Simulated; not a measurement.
## How many bands does the GW gap of ZrS2 (1T monolayer) need?

Aim: see how the G0W0 gap of ZrS2 (1T monolayer) on LDA moves with empty bands and screening cutoff, and what each rung costs.

Program: an electronic-structure code. Level of theory: G0W0 on LDA, plane waves, PAW. Results are calculated unless marked as measured.

Most raw output is cut from this account.

### Step 1. Set-up

The cell holds 3 atoms: 1 Zr and 2 S. Cell: a = 3.611 Å, b = 3.611 Å, c = 28.900 Å, α = 90.0°, β = 90.0°, γ = 120.0°. Vacuum lies along c.

The structure was relaxed with LDA. The runs that relaxed it are not among those shown. The default PAW set here is soft_2. Its files were made with PBE. The Coulomb interaction is cut off across the vacuum.

### Step 2. 140 empty bands, screening to 33 eV

Now the one-shot GW correction: screening in the RPA, then the self-energy of the levels asked for.

Contents of input.yaml:

```yaml
crystal:
  lattice:
    - [3.6110148621, 0.0, 0.0]
    - [-1.8055074311, 3.127230604, 0.0]
    - [0.0, 0.0, 28.9]
  atoms:
    - { symbol: Zr, position: [0.0, 0.0, 0.5] }
    - { symbol: S, position: [0.3333333333, 0.6666666667, 0.5497185751] }
    - { symbol: S, position: [0.6666666667, 0.3333333333, 0.4502814249] }
  periodic: [true, true, false]
kpoints:
  mp_grid: { grid: [6, 6, 1] }
hamiltonian:
  xc: lda
scf:
  occupations: { method: fixed }
gw:
  n_empty_bands: 140
  ecut_chi: 33.0
  qp_bands: [v2, c2]
  qp_kpoints: band_edges
  screening: { model: contour_deformation }
```

The run is started by

```bash
$ dft run input.yaml --threads 3 --pin off --max-ram 92160MiB --backend cuda --events-out ev --progress --plain --runs-dir out --devices 1 --max-vram 13GiB
```

Elapsed: 11 s, on 1 × NVIDIA H100 80GB HBM3 (shared by 6 runs) with 3 threads of AMD EPYC 7R13 (Zen 3), shared host; peak memory 1.2 GiB; 12 s of CPU time.

This step gave:

```
bands summed                                 : 152
plane waves in the screening matrix          : 141
q-points in the mesh                         : 36
G0W0 gap on the mesh                         : 2.025 eV
k of the valence top                         : 0, 0, 0
k of the conduction bottom                   : 0, -0.5, 0
starting gap on the mesh                     : 0.9784 eV
Z at the valence top                         : 0.7178
Z at the conduction bottom                   : 0.7210
least direct G0W0 gap on the computed points : 2.774 eV
```

The gap on the mesh goes from 0.98 eV to 2.03 eV, a correction of +1.05 eV. Between the two edge states, bare exchange in place of the xc potential would open the gap by 6.81 eV, and correlation takes back 5.77 eV.

### Step 3. 397 empty bands, screening to 66 eV

Bands and screening cutoff are moved together, since each hides the error of the other.

input.yaml, as its differences from that of step 2:

```diff
@@ -17,4 +17,4 @@
 gw:
-  n_empty_bands: 140
-  ecut_chi: 33.0
+  n_empty_bands: 397
+  ecut_chi: 66.0
   qp_bands: [v2, c2]
```

The job ended after 21 s (1 × NVIDIA H100 80GB HBM3 (shared by 6 runs) with 3 threads; peak memory 1.7 GiB).

This step gave:

```yaml
bands_summed: 409
plane_waves_in_the_screening_matrix: 417
q_points_in_the_mesh: 36
g0w0_gap_on_the_mesh: 2.079 eV
k_of_the_valence_top: 0, 0, 0
k_of_the_conduction_bottom: 0, -0.5, 0
starting_gap_on_the_mesh: 0.9784 eV
z_at_the_valence_top: 0.7077
z_at_the_conduction_bottom: 0.7136
least_direct_g0w0_gap_on_the_computed_points: 2.808 eV
```

Against the run with 6×6×1 mesh, 140 empty bands, screening to 33 eV, the gap moves by +0.05 eV.

### Step 4. 854 empty bands, screening to 110 eV

input.yaml, as its differences from that of step 3:

```diff
@@ -16,5 +16,6 @@
   occupations: { method: fixed }
+  convergence: { dr2_threshold: 1.0e-10 }
 gw:
-  n_empty_bands: 397
-  ecut_chi: 66.0
+  n_empty_bands: 854
+  ecut_chi: 110.0
   qp_bands: [v2, c2]
```

The job ended after 43 s (1 × NVIDIA H100 80GB HBM3 (shared by 6 runs) with 3 threads; peak memory 2.7 GiB; 66 s of CPU time).

Numbers from this step:

```
bands summed                                 : 866
plane waves in the screening matrix          : 823
G0W0 gap on the mesh                         : 2.172 eV
k of the valence top                         : 0, 0, 0
k of the conduction bottom                   : 0, -0.5, 0
starting gap on the mesh                     : 0.9784 eV
least direct G0W0 gap on the computed points : 2.894 eV
```

Against the run with 6×6×1 mesh, 397 empty bands, screening to 66 eV, the gap moves by +0.09 eV.

### Step 5. 1570 empty bands, screening to 165 eV

input.yaml, as its differences from that of step 4:

```diff
@@ -16,6 +16,5 @@
   occupations: { method: fixed }
-  convergence: { dr2_threshold: 1.0e-10 }
 gw:
-  n_empty_bands: 854
-  ecut_chi: 110.0
+  n_empty_bands: 1570
+  ecut_chi: 165.0
   qp_bands: [v2, c2]
```

The job ended after 1.8 min (1 × NVIDIA H100 80GB HBM3 (shared by 6 runs) with 3 threads; peak memory 5.4 GiB; 3.1 min of CPU time).

Numbers from this step:

```yaml
bands_summed: 1582
plane_waves_in_the_screening_matrix: 1561
g0w0_gap_on_the_mesh: 2.226 eV
k_of_the_valence_top: 0, 0, 0
k_of_the_conduction_bottom: 0, -0.5, 0
starting_gap_on_the_mesh: 0.9784 eV
least_direct_g0w0_gap_on_the_computed_points: 2.949 eV
```

Against the run with 6×6×1 mesh, 854 empty bands, screening to 110 eV, the gap moves by +0.05 eV.

### Step 6. Changing the k mesh: 3×3×1 mesh, 397 empty bands, screening to 66 eV

A second mesh at equal bands and cutoff isolates the sampling error. Bands and cutoff differ from the step before, so it is read against an earlier run that matches them.

input.yaml, as its differences from that of step 5:

```diff
@@ -11,3 +11,3 @@
 kpoints:
-  mp_grid: { grid: [6, 6, 1] }
+  mp_grid: { grid: [3, 3, 1] }
 hamiltonian:
@@ -17,4 +17,4 @@
 gw:
-  n_empty_bands: 1570
-  ecut_chi: 165.0
+  n_empty_bands: 397
+  ecut_chi: 66.0
   qp_bands: [v2, c2]
```

Elapsed: 13 s, on 1 × NVIDIA H100 80GB HBM3 (shared by 6 runs) with 3 threads; peak memory 1.3 GiB; 8.2 s of CPU time.

This step gave:

```
bands summed                                 : 409
plane waves in the screening matrix          : 417
G0W0 gap on the mesh                         : 1.848 eV
k of the valence top                         : 0, 0, 0
k of the conduction bottom                   : 0, 0.3333, 0
starting gap on the mesh                     : 1.088 eV
least direct G0W0 gap on the computed points : 2.401 eV
```

Against the run with 6×6×1 mesh, 397 empty bands, screening to 66 eV, the gap moves by −0.23 eV, while the start moved by +0.11 eV. A band edge is found at another k point on this mesh.

### Step 7. Changing the k mesh: 12×12×1 mesh, 397 empty bands, screening to 66 eV

input.yaml, as its differences from that of step 6:

```diff
@@ -11,3 +11,3 @@
 kpoints:
-  mp_grid: { grid: [3, 3, 1] }
+  mp_grid: { grid: [12, 12, 1] }
 hamiltonian:
```

Run time: 69 s. Hardware: 1 × NVIDIA H100 80GB HBM3 (shared by 6 runs) with 3 threads; peak memory 2.6 GiB.

This step gave:

| Quantity | Value |
| --- | --- |
| bands summed | 409 |
| plane waves in the screening matrix | 417 |
| G0W0 gap on the mesh | 2.182 eV |
| k of the valence top | 0, 0, 0 |
| k of the conduction bottom | 0, -0.5, 0 |
| starting gap on the mesh | 0.9874 eV |
| least direct G0W0 gap on the computed points | 2.906 eV |

Against the run with 3×3×1 mesh, 397 empty bands, screening to 66 eV, the gap moves by +0.33 eV, while the start moved by −0.10 eV. A band edge is found at another k point on this mesh.

### Step 8. Convergence and cost

Times are wall times on 1 × NVIDIA H100 80GB HBM3 (shared by 6 runs) with 3 threads of AMD EPYC 7R13 (Zen 3), shared host, good to a factor of about two.

```
   mesh        files            frequency  bands summed  cutoff (eV)  start (eV)  G0W0 (eV)     time  host memory (GiB)
  6×6×1  default PAW  contour deformation           152           33       0.978      2.025     11 s                1.2
  6×6×1  default PAW  contour deformation           409           66       0.978      2.079     21 s                1.7
  6×6×1  default PAW  contour deformation           866          110       0.978      2.172     43 s                2.7
  6×6×1  default PAW  contour deformation          1582          165       0.978      2.226  1.8 min                5.4
  3×3×1  default PAW  contour deformation           409           66       1.088      1.848     13 s                1.3
12×12×1  default PAW  contour deformation           409           66       0.987      2.182     69 s                2.6
```

How the two edges are built up, in eV (the quasiparticle level is the starting level plus Σx plus Σc less Vxc):

```
       run               edge  start      Σx     Σc     Vxc     Z     QP
 152 bands        valence top  -6.50  -18.15   2.08  -16.15  0.72  -6.42
 152 bands  conduction bottom  -5.52  -10.25  -3.69  -15.07  0.72  -4.39
 409 bands        valence top  -6.50  -18.15   1.76  -16.15  0.71  -6.74
 409 bands  conduction bottom  -5.52  -10.25  -3.96  -15.07  0.71  -4.66
 866 bands        valence top  -6.50  -18.15   1.52  -16.15  0.70  -6.98
 866 bands  conduction bottom  -5.52  -10.25  -4.10  -15.07  0.71  -4.80
1582 bands        valence top  -6.50  -18.15   1.38  -16.15  0.70  -7.12
1582 bands  conduction bottom  -5.52  -10.25  -4.19  -15.07  0.71  -4.89
```

### Step 9. Outcome

```yaml
152_bands_33_ev: 2.025 eV
409_bands_66_ev: 2.079 eV
866_bands_110_ev: 2.172 eV
1582_bands_165_ev: 2.226 eV
estimated_limit_in_bands_and_cutoff: 2.29 eV
mesh_and_start: 6×6×1, LDA
```

**Reading.** A line in one over the bands through the two highest rungs gives 2.29 eV, +0.06 eV from the top rung; the pair below gives 2.25 eV, so the estimate is still climbing. The rungs stand 0.27 eV (152 bands), 0.21 eV (409 bands), 0.12 eV (866 bands) and 0.06 eV (1582 bands) from it. From 152 to 1582 bands the gap moves by +0.20 eV while the time grows 10-fold. Σc changes by −0.70 eV at the valence top and −0.50 eV at the conduction bottom, so the levels themselves move more than the gap between them. On the 3×3×1 mesh in place of 6×6×1 the gap differs by −0.23 eV, of which +0.11 eV is already in the start. On the 12×12×1 mesh in place of 6×6×1 the gap differs by +0.10 eV, of which +0.01 eV is already in the start. The cheapest rung within 0.1 eV of this estimate is that with 1582 bands (1.8 min). The mesh in the plane is coarse for a sheet; gap and any exciton binding can still move on denser ones. The many-body steps are scalar-relativistic: spin-orbit coupling is not in them.

[Paths, hosts, dates, memory and timing lines, banners, echoed tables and standing remarks are left out of the program output.]

[Logs are printed without paths, hosts, clocks, repeated set-up lines and the standing remarks that a program may print on its own settings, such as how far it seeks lower states.]

[Runs of the session that timed out or met a known fault of the program may be left out.]

[Cells called generated may have been cut or substituted from an entry of the Crystallography Open Database or the Materials Project.]

[Hosts, paths, dates, database ids (printed as entryN), source tags and the programs' standing remarks are cut or masked in the printed files.]
